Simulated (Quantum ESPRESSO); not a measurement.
**Band extrema and thermoelectric coefficients of CdF2 (invented, CdI2 type)**

Aim: where do the bands of CdF2 (invented, CdI2 type) have their extrema, how heavy are electrons and holes, and what Seebeck coefficient follows?

Method: DFT PBE, scalar-relativistic, plane waves, GBRV ultrasoft pseudopotentials, in Quantum ESPRESSO 7.5.

## (1) The starting structure

It takes space group P-3m1 (No. 164, trigonal). Conventional cell: a = 3.224 Å, b = 3.224 Å, c = 5.533 Å, α = 90.00°, β = 90.00°, γ = 120.00°. Cd has 6 F at 2.28 Å nearest. Nearest to F lie 3 Cd at 2.28 Å. Farther neighbours and most contacts between anions are not listed.

Structure file:

```cif
data_structure
_symmetry_space_group_name_H-M 'P 1'
_symmetry_Int_Tables_number 1
_cell_length_a 3.2244
_cell_length_b 3.2244
_cell_length_c 5.5327
_cell_angle_alpha 90.000
_cell_angle_beta 90.000
_cell_angle_gamma 120.000
_cell_volume 49.82
loop_
_atom_site_label
_atom_site_type_symbol
_atom_site_fract_x
_atom_site_fract_y
_atom_site_fract_z
_atom_site_occupancy
Cd1 Cd 0.00000 0.00000 0.00000 1
F2 F 0.33333 0.66667 0.23792 1
F3 F 0.66667 0.33333 0.76208 1
```

## (2) A first look on a coarse mesh

A cheap first run: it tells metal from semiconductor and sets the mesh and the occupations of what follows.

Contents of probe.in:

```
&control
   calculation = 'scf'
   prefix = 'x'
   outdir = './tmp'
   pseudo_dir = './pseudo'
   tprnfor = .true.
   tstress = .true.
   verbosity = 'high'
/
&system
   ibrav = 0
   nat = 3
   ntyp = 2
   ecutwfc = 45.0
   ecutrho = 270.0
   occupations = 'smearing'
   smearing = 'gaussian'
   degauss = 0.01
/
&electrons
   conv_thr = 1.0d-07
   mixing_beta = 0.7
   electron_maxstep = 100
/
ATOMIC_SPECIES
 Cd    112.4140  Cd.upf
 F      18.9984  F.upf
CELL_PARAMETERS angstrom
     3.224408329    0.000000000    0.000000000
    -1.612204165    2.792419525    0.000000000
     0.000000000    0.000000000    5.532720000
ATOMIC_POSITIONS crystal
 Cd     0.000000000   0.000000000   0.000000000
 F      0.333333333   0.666666667   0.237923000
 F      0.666666667   0.333333333   0.762077000
K_POINTS automatic
 6 6 4 0 0 0
```

On the command line:

```bash
OMP_NUM_THREADS=1 mpirun -n 4 pw.x -nk 4 -in probe.in > probe.out
```

The log of the run:

```text
Program PWSCF v.7.5

     This program is part of the open-source Quantum ESPRESSO suite
     for quantum simulation of materials; please cite
         "P. Giannozzi et al., J. Phys.:Condens. Matter 21 395502 (2009);
         "P. Giannozzi et al., J. Phys.:Condens. Matter 29 465901 (2017);
         "P. Giannozzi et al., J. Chem. Phys. 152 154105 (2020);
     in publications or presentations arising from this work. More details at

     Message from routine setup:
     using ibrav=0 with symmetry is DISCOURAGED, use correct ibrav instead

     G-vector sticks info
     --------------------
     sticks:   dense  smooth     PW     G-vecs:    dense   smooth      PW
     Sum         685     451    151                25195    13623    2323

     Using Slab Decomposition

     bravais-lattice index     =            0
     lattice parameter (alat)  =       6.0932  a.u.
     unit-cell volume          =     336.1754 (a.u.)^3
     number of atoms/cell      =            3
     number of atomic types    =            2
     number of electrons       =        26.00
     number of Kohn-Sham states=           17
     kinetic-energy cutoff     =      45.0000  Ry
     charge density cutoff     =     270.0000  Ry
     scf convergence threshold =      1.0E-07
     mixing beta               =       0.7000
     number of iterations used =            8  plain     mixing
     Exchange-correlation=  SLA  PW   PBX  PBC
                           (   1   4   3   4   0   0   0)

     celldm(1)=   6.093249  celldm(2)=   0.000000  celldm(3)=   0.000000
     celldm(4)=   0.000000  celldm(5)=   0.000000  celldm(6)=   0.000000

     crystal axes: (cart. coord. in units of alat)
               a(1) = (   1.000000   0.000000   0.000000 )
               a(2) = (  -0.500000   0.866025   0.000000 )
               a(3) = (   0.000000   0.000000   1.715887 )

     reciprocal axes: (cart. coord. in units 2 pi/alat)
               b(1) = (  1.000000  0.577350 -0.000000 )
               b(2) = (  0.000000  1.154701  0.000000 )
               b(3) = (  0.000000 -0.000000  0.582789 )

     PseudoPot. # 1 for Cd read from file:
     ./pseudo/Cd.upf
     Pseudo is Ultrasoft + core correction, Zval = 12.0
     Using radial grid of  889 points,  6 beta functions with:
                l(1) =   0
                l(2) =   0
                l(3) =   1
                l(4) =   1
                l(5) =   2
                l(6) =   2
     Q(r) pseudized with  6 coefficients,  rinner =    1.000   1.000   1.000
                                                       1.000   1.000

     PseudoPot. # 2 for F  read from file:
     ./pseudo/F.upf
     Pseudo is Ultrasoft, Zval =  7.0
     Using radial grid of  799 points,  4 beta functions with:
                l(1) =   0
                l(2) =   0
                l(3) =   1
                l(4) =   1
     Q(r) pseudized with  8 coefficients,  rinner =    0.950   0.950   0.950

     atomic species   valence    mass     pseudopotential
     Cd               12.00   112.41400     Cd( 1.00)
     F                 7.00    18.99840     F ( 1.00)

     12 Sym. Ops., with inversion, found

                                    s                        frac. trans.

      isym =  1     identity

 cryst.   s( 1) = (     1          0          0      )
                  (     0          1          0      )
                  (     0          0          1      )

 cart.    s( 1) = (  1.0000000  0.0000000  0.0000000 )
                  (  0.0000000  1.0000000  0.0000000 )
                  (  0.0000000  0.0000000  1.0000000 )

      isym =  2     180 deg rotation - cart. axis [1,0,0]

 cryst.   s( 2) = (     1          0          0      )
                  (    -1         -1          0      )
                  (     0          0         -1      )

 cart.    s( 2) = (  1.0000000  0.0000000  0.0000000 )
                  (  0.0000000 -1.0000000  0.0000000 )
                  (  0.0000000  0.0000000 -1.0000000 )

      isym =  3     120 deg rotation - cryst. axis [0,0,1]

 cryst.   s( 3) = (     0          1          0      )
                  (    -1         -1          0      )
                  (     0          0          1      )

 cart.    s( 3) = ( -0.5000000 -0.8660254  0.0000000 )
                  (  0.8660254 -0.5000000  0.0000000 )
                  (  0.0000000  0.0000000  1.0000000 )

      isym =  4     120 deg rotation - cryst. axis [0,0,-1]

 cryst.   s( 4) = (    -1         -1          0      )
                  (     1          0          0      )
                  (     0          0          1      )

 cart.    s( 4) = ( -0.5000000  0.8660254  0.0000000 )
                  ( -0.8660254 -0.5000000  0.0000000 )
                  (  0.0000000  0.0000000  1.0000000 )

      isym =  5     180 deg rotation - cryst. axis [0,1,0]

 cryst.   s( 5) = (    -1         -1          0      )
[...]
cart.    s( 5) = ( -0.5000000 -0.8660254  0.0000000 )
[...]
isym =  6     180 deg rotation - cryst. axis [1,1,0]

 cryst.   s( 6) = (     0          1          0      )
[...]
cart.    s( 6) = ( -0.5000000  0.8660254  0.0000000 )
[...]
isym =  7     inversion

 cryst.   s( 7) = (    -1          0          0      )
[...]
cart.    s( 7) = ( -1.0000000 -0.0000000  0.0000000 )
[...]
isym =  8     inv. 180 deg rotation - cart. axis [1,0,0]

 cryst.   s( 8) = (    -1          0          0      )
[...]
cart.    s( 8) = ( -1.0000000 -0.0000000  0.0000000 )
[...]
isym =  9     inv. 120 deg rotation - cryst. axis [0,0,1]

 cryst.   s( 9) = (     0         -1          0      )
[...]
cart.    s( 9) = (  0.5000000  0.8660254  0.0000000 )
[...]
isym = 10     inv. 120 deg rotation - cryst. axis [0,0,-1]

 cryst.   s(10) = (     1          1          0      )
[...]
cart.    s(10) = (  0.5000000 -0.8660254  0.0000000 )
[...]
isym = 11     inv. 180 deg rotation - cryst. axis [0,1,0]

 cryst.   s(11) = (     1          1          0      )
                  (     0         -1          0      )
                  (     0          0          1      )

 cart.    s(11) = (  0.5000000  0.8660254  0.0000000 )
                  (  0.8660254 -0.5000000  0.0000000 )
                  (  0.0000000  0.0000000  1.0000000 )

      isym = 12     inv. 180 deg rotation - cryst. axis [1,1,0]

 cryst.   s(12) = (     0         -1          0      )
[...]
occupation numbers
[...]
k = 0.0000-0.5774 0.1457 (  1702 PWs)   bands (ev):

[...]
occupation numbers
[...]
k = 0.0000-0.5774-0.2914 (  1696 PWs)   bands (ev):

[...]
occupation numbers
[...]
k = 0.1667 0.2887 0.0000 (  1727 PWs)   bands (ev):

[...]
occupation numbers
[...]
k = 0.1667 0.2887 0.1457 (  1716 PWs)   bands (ev):

[...]
occupation numbers
[...]
k = 0.1667 0.2887-0.2914 (  1730 PWs)   bands (ev):

[...]
occupation numbers
[...]
k = 0.1667 0.4811 0.0000 (  1704 PWs)   bands (ev):

[...]
occupation numbers
[...]
k = 0.1667 0.4811 0.1457 (  1708 PWs)   bands (ev):

[...]
occupation numbers
[...]
k = 0.1667 0.4811-0.2914 (  1696 PWs)   bands (ev):

[...]
occupation numbers
[...]
k = 0.3333 0.5774 0.0000 (  1716 PWs)   bands (ev):

[...]
occupation numbers
[...]
k = 0.3333 0.5774 0.1457 (  1710 PWs)   bands (ev):

[...]
occupation numbers
[...]
k = 0.3333 0.5774-0.2914 (  1704 PWs)   bands (ev):

[...]
14.0534

     occupation numbers
[...]
0.0000

          k = 0.0000 0.1925-0.1457 (  1724 PWs)   bands (ev):

[...]
16.0544

     occupation numbers
[...]
0.0000

          k = 0.0000 0.3849-0.1457 (  1716 PWs)   bands (ev):

   -18.5146 -18.4394  -4.1234  -3.7012  -3.5317  -3.3062  -3.1520  -1.1530
    -0.3427   0.0819   0.2588   1.2586   1.3865   7.2186  11.8357  12.5554
    15.7905

     occupation numbers
     1.0000   1.0000   1.0000   1.0000   1.0000   1.0000   1.0000   1.0000
     1.0000   1.0000   1.0000   1.0000   1.0000   0.0000   0.0000   0.0000
     0.0000

          k =-0.1667 0.4811-0.1457 (  1708 PWs)   bands (ev):

   -18.4489 -18.4305  -3.9680  -3.7371  -3.5793  -3.2786  -3.0644  -0.9849
    -0.6076  -0.0298   0.0895   1.2035   1.3002   8.4880  10.8787  13.6098
    14.0217

     occupation numbers
     1.0000   1.0000   1.0000   1.0000   1.0000   1.0000   1.0000   1.0000
     1.0000   1.0000   1.0000   1.0000   1.0000   0.0000   0.0000   0.0000
     0.0000

     the Fermi energy is     2.5535 ev

!    total energy              =    -212.07192059 Ry
     estimated scf accuracy    <       0.00000008 Ry
     smearing contrib. (-TS)   =      -0.00000000 Ry
     internal energy E=F+TS    =    -212.07192059 Ry

     The total energy is F=E-TS. E is the sum of the following terms:
     one-electron contribution =    -106.83585090 Ry
     hartree contribution      =      72.36815032 Ry
     xc contribution           =     -58.15529348 Ry
     ewald contribution        =    -119.44892653 Ry

     convergence has been achieved in   6 iterations

     negative rho (up, down):  2.392E-02 0.000E+00

     Forces acting on atoms (cartesian axes, Ry/au):

     atom    1 type  1   force =     0.00000000   -0.00000000    0.00000000
     atom    2 type  2   force =     0.00000000   -0.00000000   -0.02835435
     atom    3 type  2   force =     0.00000000   -0.00000000    0.02835435
     The non-local contrib.  to forces
     atom    1 type  1   force =    -0.00000000    0.00000000    0.00000000
     atom    2 type  2   force =     0.00000000   -0.00000000   -1.01019585
     atom    3 type  2   force =     0.00000000    0.00000000    1.01019585
     The ionic contribution  to forces
     atom    1 type  1   force =    -0.00000000   -0.00000000   -0.00000000
     atom    2 type  2   force =     0.00000001   -0.00000000   13.83207237
     atom    3 type  2   force =    -0.00000001    0.00000000  -13.83207237
     The local contribution  to forces
     atom    1 type  1   force =     0.00000000   -0.00000000    0.00000000
     atom    2 type  2   force =     0.00000020   -0.00000012  -12.85032630
     atom    3 type  2   force =    -0.00000020    0.00000012   12.85032630
     The core correction contribution to forces
     atom    1 type  1   force =    -0.00000000    0.00000000   -0.00000000
     atom    2 type  2   force =     0.00000000    0.00000000    0.00000000
     atom    3 type  2   force =     0.00000000    0.00000000    0.00000000
     The Hubbard contrib.    to forces
     atom    1 type  1   force =     0.00000000    0.00000000    0.00000000
     atom    2 type  2   force =     0.00000000    0.00000000    0.00000000
     atom    3 type  2   force =     0.00000000    0.00000000    0.00000000
     The SCF correction term to forces
     atom    1 type  1   force =    -0.00000000    0.00000000   -0.00000000
     atom    2 type  2   force =    -0.00000000    0.00000000    0.00009543
     atom    3 type  2   force =     0.00000000   -0.00000000   -0.00009543

     Total force =     0.040099     Total SCF correction =     0.000135

     Computing stress (Cartesian axis) and pressure

     negative rho (up, down):  2.392E-02 0.000E+00
          total   stress  (Ry/bohr**3)                   (kbar)     P=       25.62
   0.00047415   0.00000000   0.00000000           69.75        0.00        0.00
   0.00000000   0.00047415  -0.00000000            0.00       69.75       -0.00
   0.00000000  -0.00000000  -0.00042573            0.00       -0.00      -62.63

     kinetic stress (kbar)  18588.38      0.00     -0.00
                                0.00  18588.38     -0.00
                                0.00      0.00  18645.95

     local   stress (kbar) -19924.01      0.00     -0.00
                                0.00 -19924.01      0.00
                               -0.00      0.00  23740.85

     nonloc. stress (kbar)   -622.98     -0.00      0.00
                               -0.00   -622.98     -0.00
                                0.00     -0.00   -630.74

     hartree stress (kbar)  16776.73     -0.00     -0.00
                               -0.00  16776.73      0.00
                               -0.00      0.00  -1886.30

     exc-cor stress (kbar)   5099.99     -0.00      0.00
                               -0.00   5099.99      0.00
                                0.00      0.00   5093.46

     corecor stress (kbar) -10818.26      0.00      0.00
                                0.00 -10818.26     -0.00
                                0.00     -0.00 -10817.09

     ewald   stress (kbar)  -9030.11     -0.00      0.00
                               -0.00  -9030.11     -0.00
                                0.00     -0.00 -34208.75

     hubbard stress (kbar)      0.00      0.00      0.00
                                0.00      0.00      0.00
                                0.00      0.00      0.00

     DFT-D   stress (kbar)      0.00      0.00      0.00
[...]
XDM     stress (kbar)      0.00      0.00      0.00
[...]
dft-nl  stress (kbar)      0.00      0.00      0.00
                                0.00      0.00      0.00
                                0.00      0.00      0.00

     TS-vdW  stress (kbar)      0.00      0.00      0.00
                                0.00      0.00      0.00
                                0.00      0.00      0.00

     MDB     stress (kbar)      0.00      0.00      0.00
                                0.00      0.00      0.00
                                0.00      0.00      0.00

     3D-RISM stress (kbar)      0.00      0.00      0.00
                                0.00      0.00      0.00
                                0.00      0.00      0.00

     Writing all to output data dir ./tmp/x.save/ :
     XML data file, charge density, pseudopotentials, collected wavefunctions

   JOB DONE.
```

Elapsed: 3.7 s, on 4 MPI ranks of Arm Neoverse V1, shared host; peak memory 0.08 GiB; 14 s of CPU time.

A gap read on the k-mesh alone can miss the band edges.

Numbers from this step:

```yaml
free_energy: -2885.3855 eV
energy_per_atom: -961.7952 eV
volume_per_atom: 16.61 Å³
pressure: 2.562 GPa
gap_on_the_ground_state_mesh: 3.166 eV
```

Force by atom:

```tsv
atom	x (eV/Å)	y (eV/Å)	z (eV/Å)	size
Cd1	0.000	0.000	0.000	0.000
F2	0.000	0.000	-0.729	0.729
F3	0.000	0.000	0.729	0.729
```

The cell starts compressed (2.6 GPa), and the mesh shows a gap of 3.17 eV.

[end of part 1 of 5]

[Launcher and loader lines and one remark on files are left out of these logs.]

[Logs are printed without paths, hosts, clocks, repeated set-up lines and the standing remarks that a program may print on its own settings, such as how far it seeks lower states.]

[Hosts, paths, dates, database ids (printed as entryN), source tags and the programs' standing remarks are cut or masked in the printed files.]
